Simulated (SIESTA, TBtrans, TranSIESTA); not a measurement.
# Transport through Au(111) with the stacking steps - -, part 3 of 4

A study of how the conductance of Au(111) with the stacking steps - - changes with the level of theory. The current runs along the third cell vector; the first and last atoms are layers of the leads.

SIESTA 5.4.2, TranSIESTA 5.4.2 and TBtrans 5.4.2; PBE, numerical atomic orbitals (DZP), PseudoDojo norm-conserving files converted to PSML; other levels are named step by step (the session's first sound run).

So far, transmission at the Fermi level: step 4 (T(E) at 0 V, case PBE, DZP) 0.795; step 6 (T(E) at 0 V, case basis TZP, energy shift 0.002 Ry) 0.795. Also open channels of the lead: step 4 0.805.

## 8. T(E) at 0 V, case basis TZP

This step: PBE, numerical atomic orbitals (TZP), PseudoDojo norm-conserving files converted to PSML; open system by non-equilibrium Green functions (TBtrans 5.4.2).

TBT.fdf reads:

```
TS.Voltage 0 eV
%block TBT.k
  18 0 0 0.0
  0 18 0 0.0
  0 0 1 0.0
%endblock TBT.k
%block TBT.Contour.line
  from -1.02 eV to 1.02 eV
  delta 0.04 eV
  method mid-rule
%endblock TBT.Contour.line
TBT.T.Bulk true
TBT.DOS.Gf true
TBT.T.Eig 0
TBT.Elecs.Eta 0.0001 eV
%include DEV.fdf
```

Started as:

```
OMP_NUM_THREADS=1 mpirun -n 4 tbtrans TBT.fdf > tzp.tbt0.out
```

Output:

```text
[set-up: chosen lines alone; mixer, timer, moment and ruler lines and repeats of a warning are left out throughout]
                           *  WELCOME TO TBtrans  *
reinit: Reading from file TBT.fdf
reinit: System Label: DEV
tbt: Number of transport k-points = 164
tbt: Electronic temperature (reference)             =  300.0000 K
tbt: No applied bias
tbt:           >> Electrodes <<
tbt: >> Left
tbt:   Chemical shift                               =    0.000000 eV
tbt:   Electronic temperature                       =  300.000000 K
[...]
tbt:   Electronic temperature                       =  300.000000 K
tbt:   Electrode self-energy imaginary Eta          =  0.1000E-03 eV
ts:              >> TBtrans contour <<
 Left principal cell is perfect!
 Right principal cell is perfect!
Region (10): [A]-device
  [ 4 -- 13 ]
  [ 1 -- 3 ]
  [ 4 -- 5 ]
  [ 14 -- 16 ]
  [ 12 -- 13 ]
Region (6): [TRI] device region
tbt: [memory] sum of electrode and sparse: 6.558 MB
tbt: Estimated file size of DEV.TBT.nc: 12.868 MB
[...]
Currents (ensure entire Fermi function window):
Left -> Right, V [V] / I [A]:  0.00000     V /  0.00000     A
Left -> Right, V [V] / P [W]:  0.00000     V /  0.00000     W
```

It took 1.7 min on 4 MPI ranks of Arm Neoverse V1, shared host; peak memory 0.19 GiB.

One spin. Transmission against energy, zero at the Fermi level:

```
energy (eV)  transmission
     -1.000         0.656
     -0.920         0.657
     -0.880         0.656
     -0.800         0.652
     -0.720         0.658
     -0.640         0.665
     -0.600         0.663
     -0.520         0.664
     -0.440         0.668
     -0.360         0.673
     -0.320         0.685
     -0.240         0.764
     -0.160         0.790
     -0.120         0.781
     -0.040         0.791
      0.000         0.795
      0.040         0.799
      0.120         0.803
      0.160         0.802
      0.240         0.799
      0.320         0.794
      0.360         0.791
      0.440         0.788
      0.520         0.772
      0.600         0.830
      0.640         0.837
      0.720         0.857
      0.800         0.868
      0.880         0.870
      0.920         0.871
      1.000         0.872
```

The conductance is 0.795 G0, within 0.5 % of that of the case PBE, DZP. Per area that is a resistance of 0.00122 Ω µm².

## 9. The junction at zero bias, case basis DZ

This step: PBE, numerical atomic orbitals (DZ), PseudoDojo norm-conserving files converted to PSML; open system by non-equilibrium Green functions (TranSIESTA 5.4.2).

Changed here: basis DZ. A smaller basis is cheaper as a rule and a larger one more complete; the conductance shows what that is worth. The electrode was run again at this level first.

DEV.fdf reads:

```
SystemLabel DEV
NumberOfAtoms 16
NumberOfSpecies 1
%block ChemicalSpeciesLabel
  1 79 Au
%endblock ChemicalSpeciesLabel
LatticeConstant 1.0 Ang
%block LatticeVectors
  2.948635 0.000000 0.000000
  1.474318 2.553593 0.000000
  0.000000 0.000000 38.520810
%endblock LatticeVectors
AtomicCoordinatesFormat Ang
%block AtomicCoordinatesAndAtomicSpecies
  0.000000 0.000000 1.203775 1
  1.474318 0.851198 3.611326 1
  2.948635 1.702395 6.018877 1
  0.000000 0.000000 8.426427 1
  1.474318 0.851198 10.833978 1
  2.948635 1.702395 13.241528 1
  1.474318 0.851198 15.649079 1
  0.000000 0.000000 18.056630 1
  1.474318 0.851198 20.464180 1
  2.948635 1.702395 22.871731 1
  0.000000 0.000000 25.279282 1
  1.474318 0.851198 27.686832 1
  2.948635 1.702395 30.094383 1
  0.000000 0.000000 32.501933 1
  1.474318 0.851198 34.909484 1
  2.948635 1.702395 37.317035 1
%endblock AtomicCoordinatesAndAtomicSpecies
XC.Functional GGA
XC.Authors PBE
PAO.BasisSize DZ
PAO.EnergyShift 0.01 Ry
PAO.SplitNorm 0.15
Mesh.Cutoff 300 Ry
ElectronicTemperature 300 K
Spin non-polarized
MaxSCFIterations 200
SCF.MustConverge true
SCF.DM.Tolerance 0.002
SCF.H.Tolerance 0.03 eV
TS.SCF.DM.Tolerance 0.0001
TS.SCF.H.Tolerance 2.205e-04 Ry
SCF.Mixer.Method Pulay
SCF.Mixer.Weight 0.05
SCF.Mixer.History 10
WriteMullikenPop 1
%block kgrid.MonkhorstPack
  10 0 0 0.0
  0 10 0 0.0
  0 0 2 0.0
%endblock kgrid.MonkhorstPack
%block TS.Elecs
  Left
  Right
%endblock TS.Elecs
%block TS.Elec.Left
  HS ELEC.TSHS
  DM-init bulk
  chemical-potential Left
  semi-inf-direction -A3
  electrode-position 1
  bulk true
  Eta 0.0001 eV
  Out-of-core true
  tbt.Out-of-core false
%endblock TS.Elec.Left
%block TS.Elec.Right
  HS ELEC.TSHS
  DM-init bulk
  chemical-potential Right
  semi-inf-direction +A3
  electrode-position end -1
  bulk true
  Eta 0.0001 eV
  Out-of-core true
  tbt.Out-of-core false
%endblock TS.Elec.Right
%block TS.ChemPots
  Left
  Right
%endblock TS.ChemPots
%block TS.ChemPot.Left
  mu V/2
  contour.eq
    begin
      C-Left
      T-Left
    end
%endblock TS.ChemPot.Left
%block TS.Contour.C-Left
  part circle
  from -130.0 eV + V/2 to -10 kT + V/2
  points 40
  method g-legendre
%endblock TS.Contour.C-Left
%block TS.Contour.T-Left
  part tail
  from prev to inf
  points 10
  method g-fermi
%endblock TS.Contour.T-Left
%block TS.ChemPot.Right
  mu -V/2
  contour.eq
    begin
      C-Right
      T-Right
    end
%endblock TS.ChemPot.Right
%block TS.Contour.C-Right
  part circle
  from -130.0 eV - V/2 to -10 kT - V/2
  points 40
  method g-legendre
%endblock TS.Contour.C-Right
%block TS.Contour.T-Right
  part tail
  from prev to inf
  points 10
  method g-fermi
%endblock TS.Contour.T-Right
TS.Elecs.Neglect.Principal true
TS.Contours.Eq.Pole 2.5 eV
%block TS.Contours.nEq
  neq
%endblock TS.Contours.nEq
%block TS.Contour.nEq.neq
  part line
  from -|V|/2 - 5 kT to |V|/2 + 5 kT
  delta 0.02 eV
  method mid-rule
%endblock TS.Contour.nEq.neq
Diag.ParallelOverK true
SaveElectrostaticPotential true
DM.UseSaveDM true
SolutionMethod transiesta
TS.Voltage 0 eV
TS.SCF.dQ.Converge false
TS.Contours.nEq.Eta 0.005 eV
```

Started as:

```
OMP_NUM_THREADS=1 mpirun -n 4 siesta DEV.fdf > dz.scf0.out
```

Output:

```text
[...]
initatomlists: Number of atoms, orbitals, and projectors:     16   256   400
siesta: k-grid: Number of k-points = 116
ts: Voltage                                         =    0.0000 Volts
Attempting to read DM, EDM from TSDE file... Failed...
Attempting to read DM from file... Failed...
InitMesh: MESH = 30 x 30 x 432 = 388800
[...]
iscf     Eharris(eV)        E_KS(eV)     FreeEng(eV)     dDmax    Ef(eV) dHmax(eV)
[...]
ts-scf:   10   -71894.270477   -71894.270404   -71894.270404  0.000152 -1.664705  0.002954
[...]
ts-scf:   12   -71894.270040   -71894.270898   -71894.270898  0.000208 -1.664705  0.002268
ts-q:   190.105    57.099    -0.104    57.099    -0.103 -0.337E-02
ts-scf:   13   -71894.270898   -71894.270913   -71894.270913  0.000025 -1.664705  0.000438
[...]
SCF Convergence by DM+H criterion
max |DM_out - DM_in|         :     0.0000254929
max |H_out - H_in|      (eV) :     0.0004379389
     Q(TS) - Q(dev)          :    -0.0033657706
SCF cycle converged after 13 iterations
Total charge                  [Q]  :    303.99663
Excess charge                [dQ]  : -3.36577E-03
siesta:         Total =  -64478.336912
siesta:         Fermi =      -1.664705
Job completed
```

The job ended after 74 s (4 MPI ranks; peak memory 0.76 GiB).

The open region is not held to a fixed charge; it ends 0.0034 electron under neutrality, which is small.

## 10. Transmission at zero bias, case basis DZ

This step: PBE, numerical atomic orbitals (DZ), PseudoDojo norm-conserving files converted to PSML; open system by non-equilibrium Green functions (TBtrans 5.4.2).

TBT.fdf is that of step 8.

Started as:

```
OMP_NUM_THREADS=1 mpirun -n 4 tbtrans TBT.fdf > dz.tbt0.out
```

Output:

```text
[set-up: chosen lines alone; mixer, timer, moment and ruler lines and repeats of a warning are left out throughout]
                           *  WELCOME TO TBtrans  *
reinit: Reading from file TBT.fdf
reinit: System Label: DEV
tbt: Number of transport k-points = 164
tbt: Electronic temperature (reference)             =  300.0000 K
tbt: No applied bias
tbt:           >> Electrodes <<
tbt: >> Left
tbt:   Chemical shift                               =    0.000000 eV
tbt:   Electronic temperature                       =  300.000000 K
[...]
tbt:   Electronic temperature                       =  300.000000 K
tbt:   Electrode self-energy imaginary Eta          =  0.1000E-03 eV
ts:              >> TBtrans contour <<
 Left principal cell is perfect!
 Right principal cell is perfect!
Region (10): [A]-device
  [ 4 -- 13 ]
  [ 1 -- 3 ]
  [ 4 -- 5 ]
  [ 14 -- 16 ]
  [ 12 -- 13 ]
Region (6): [TRI] device region
tbt: [memory] sum of electrode and sparse: 2.330 MB
tbt: Estimated file size of DEV.TBT.nc: 8.272 MB
[...]
Currents (ensure entire Fermi function window):
Left -> Right, V [V] / I [A]:  0.00000     V /  0.00000     A
Left -> Right, V [V] / P [W]:  0.00000     V /  0.00000     W
```

Wall time 34 s (4 MPI ranks); peak memory 0.19 GiB.

One spin. The transmission by energy, zero at the Fermi level:

```
energy (eV)  transmission
     -1.000         0.651
     -0.920         0.651
     -0.800         0.651
     -0.720         0.651
     -0.600         0.705
     -0.520         0.740
     -0.440         0.743
     -0.320         0.767
     -0.240         0.780
     -0.160         0.780
     -0.040         0.781
      0.000         0.781
      0.040         0.781
      0.160         0.793
      0.240         0.847
      0.320         0.870
      0.440         0.872
      0.520         0.889
      0.600         0.908
      0.720         0.910
      0.800         0.910
      0.920         0.910
      1.000         0.910
```

The conductance is 0.781 G0, 1.8 % under that of the case PBE, DZP. Per area that is a resistance of 0.00124 Ω µm².

## 11. Self-consistent junction, 0 V, case energy shift 0.02 Ry

This step: PBE, numerical atomic orbitals (DZP), PseudoDojo norm-conserving files converted to PSML; open system by non-equilibrium Green functions (TranSIESTA 5.4.2).

Changed here: energy shift 0.02 Ry. The energy shift sets how far the orbitals reach: a smaller one gives longer tails, which matter for tunnelling. The electrode was run again at this level first.

Edit DEV.fdf of step 9 so:

```diff
@@ -33,4 +33,4 @@
 XC.Authors PBE
-PAO.BasisSize DZ
-PAO.EnergyShift 0.01 Ry
+PAO.BasisSize DZP
+PAO.EnergyShift 0.02 Ry
 PAO.SplitNorm 0.15
```

Started as:

```
OMP_NUM_THREADS=1 mpirun -n 4 siesta DEV.fdf > short.scf0.out
```

Output:

```text
[...]
initatomlists: Number of atoms, orbitals, and projectors:     16   304   400
siesta: k-grid: Number of k-points = 116
ts: Voltage                                         =    0.0000 Volts
Attempting to read DM, EDM from TSDE file... Failed...
Attempting to read DM from file... Failed...
InitMesh: MESH = 30 x 30 x 432 = 388800
[...]
iscf     Eharris(eV)        E_KS(eV)     FreeEng(eV)     dDmax    Ef(eV) dHmax(eV)
[...]
ts-scf:   10   -71828.896089   -71828.890354   -71828.890354  0.000401 -2.171789  0.095781
[...]
ts-scf:   12   -71828.889404   -71828.890294   -71828.890294  0.000069 -2.171789  0.007817
ts-q:   189.476    56.477     0.524    56.477     0.524  0.173E-02
ts-scf:   13   -71828.890899   -71828.890529   -71828.890529  0.000044 -2.171789  0.001398
[...]
SCF Convergence by DM+H criterion
max |DM_out - DM_in|         :     0.0000436615
max |H_out - H_in|      (eV) :     0.0013982758
     Q(TS) - Q(dev)          :     0.0017297381
SCF cycle converged after 13 iterations
Total charge                  [Q]  :    304.00173
Excess charge                [dQ]  :  1.72974E-03
siesta:         Total =  -64485.465312
siesta:         Fermi =      -2.171789
Job completed
```

Elapsed: 2.2 min, on 4 MPI ranks; peak memory 0.81 GiB.

The open region is not held to a fixed charge; it ends 0.0017 electron over neutrality, which is small.

## 12. Transmission at zero bias, case energy shift 0.02 Ry

This step: PBE, numerical atomic orbitals (DZP), PseudoDojo norm-conserving files converted to PSML; open system by non-equilibrium Green functions (TBtrans 5.4.2).

TBT.fdf is that of step 10.

Started as:

```
OMP_NUM_THREADS=1 mpirun -n 4 tbtrans TBT.fdf > short.tbt0.out
```

Output:

```text
[set-up: chosen lines alone; mixer, timer, moment and ruler lines and repeats of a warning are left out throughout]
                           *  WELCOME TO TBtrans  *
reinit: Reading from file TBT.fdf
reinit: System Label: DEV
tbt: Number of transport k-points = 164
tbt: Electronic temperature (reference)             =  300.0000 K
tbt: No applied bias
tbt:           >> Electrodes <<
tbt: >> Left
tbt:   Chemical shift                               =    0.000000 eV
tbt:   Electronic temperature                       =  300.000000 K
[...]
tbt:   Electronic temperature                       =  300.000000 K
tbt:   Electrode self-energy imaginary Eta          =  0.1000E-03 eV
ts:              >> TBtrans contour <<
 Left principal cell is perfect!
 Right principal cell is perfect!
Region (10): [A]-device
  [ 4 -- 13 ]
  [ 1 -- 3 ]
  [ 4 -- 5 ]
  [ 14 -- 16 ]
  [ 12 -- 13 ]
Region (6): [TRI] device region
tbt: [memory] sum of electrode and sparse: 3.891 MB
tbt: Estimated file size of DEV.TBT.nc: 9.804 MB
[...]
Currents (ensure entire Fermi function window):
Left -> Right, V [V] / I [A]:  0.00000     V /  0.00000     A
Left -> Right, V [V] / P [W]:  0.00000     V /  0.00000     W
```

Run time: 49 s. Hardware: 4 MPI ranks; peak memory 0.2 GiB.

One spin. The transmission by energy, zero at the Fermi level:

energy (eV), transmission and a bar from the least value:
```
   -1.000      0.656 #
   -0.920      0.657 #
   -0.800      0.652 
   -0.720      0.656 #
   -0.600      0.664 ##
   -0.520      0.667 ##
   -0.440      0.671 ###
   -0.320      0.685 #####
   -0.240      0.762 ###############
   -0.160      0.774 #################
   -0.040      0.794 ####################
    0.000      0.798 ####################
    0.040      0.801 ####################
    0.080      0.802 #####################
    0.160      0.800 ####################
    0.240      0.795 ####################
    0.320      0.788 ###################
    0.440      0.766 ################
    0.520      0.770 ################
    0.600      0.827 ########################
    0.720      0.855 ############################
    0.800      0.867 ##############################
    0.920      0.869 ##############################
    1.000      0.870 ##############################
```

The conductance is 0.797 G0, within 0.5 % of that of the case PBE, DZP. Per area that is a resistance of 0.00122 Ω µm².

## 13. The ladder of levels

This step: transmission of one junction over levels of basis, functional and code, with cost (SIESTA post-processed).

The levels are set side by side. They share one geometry, unless a row names other leads, so they differ by the settings that each row names.

Times from shared hosts. Ladder, by row:

```
                           level  program  T at E_F, sum over listed spins  conductance (G0)  r.m.s. of T(E) from the first row  core-minutes, all zero-bias steps
                        PBE, DZP  TBtrans                           0.7955             0.795                                  0                              12.58
basis TZP, energy shift 0.002 Ry  TBtrans                           0.7952            0.7948                           0.004286                              33.15
                       basis TZP  TBtrans                           0.7955             0.795                           0.002118                                 25
                        basis DZ  TBtrans                           0.7805            0.7807                            0.05306                               7.48
            energy shift 0.02 Ry  TBtrans                           0.7978            0.7969                           0.005642                              12.66
```

1e-10 stands for smaller values and for energies where a level's lead has no channel. Table of transmission by energy, zero at the Fermi level:

```
energy (eV)  PBE, DZP  basis TZP, energy shift 0.002 Ry  basis TZP  basis DZ  energy shift 0.02 Ry
     -1.000     0.656                             0.656      0.656     0.651                 0.656
     -0.920     0.657                             0.657      0.657     0.651                 0.657
     -0.840     0.654                             0.653      0.654     0.651                 0.654
     -0.760     0.654                             0.655      0.653     0.651                 0.652
     -0.680     0.662                             0.663      0.662     0.655                 0.658
     -0.600     0.663                             0.666      0.663     0.705                 0.664
     -0.520     0.664                             0.664      0.664     0.740                 0.667
     -0.440     0.669                             0.667      0.668     0.743                 0.671
     -0.360     0.675                             0.672      0.673     0.745                 0.676
     -0.280     0.746                             0.745      0.739     0.778                 0.733
     -0.200     0.780                             0.781      0.779     0.780                 0.761
     -0.120     0.781                             0.781      0.781     0.780                 0.783
     -0.040     0.791                             0.791      0.791     0.781                 0.794
      0.000     0.795                             0.795      0.795     0.781                 0.798
      0.040     0.799                             0.799      0.799     0.781                 0.801
      0.120     0.802                             0.803      0.803     0.786                 0.802
      0.200     0.801                             0.802      0.801     0.805                 0.798
      0.280     0.796                             0.798      0.797     0.866                 0.792
      0.360     0.791                             0.794      0.791     0.871                 0.786
      0.440     0.787                             0.790      0.788     0.872                 0.766
      0.520     0.772                             0.774      0.772     0.889                 0.770
      0.600     0.828                             0.829      0.830     0.908                 0.827
      0.680     0.844                             0.843      0.842     0.909                 0.839
      0.760     0.863                             0.864      0.864     0.910                 0.863
      0.840     0.869                             0.870      0.870     0.910                 0.868
      0.920     0.870                             0.871      0.871     0.910                 0.869
      1.000     0.871                             0.872      0.872     0.910                 0.870
```

(Continued in part 4 of 4.)

[Logs are printed without paths, hosts, clocks, repeated set-up lines and the standing remarks that a program may print on its own settings, such as how far it seeks lower states.]

[Hosts, paths, dates, database ids (printed as entryN), source tags and the programs' standing remarks are cut or masked in the printed files.]

[The hand estimate by Mott's formula is printed only where it lies within 25 % of the full integral.]
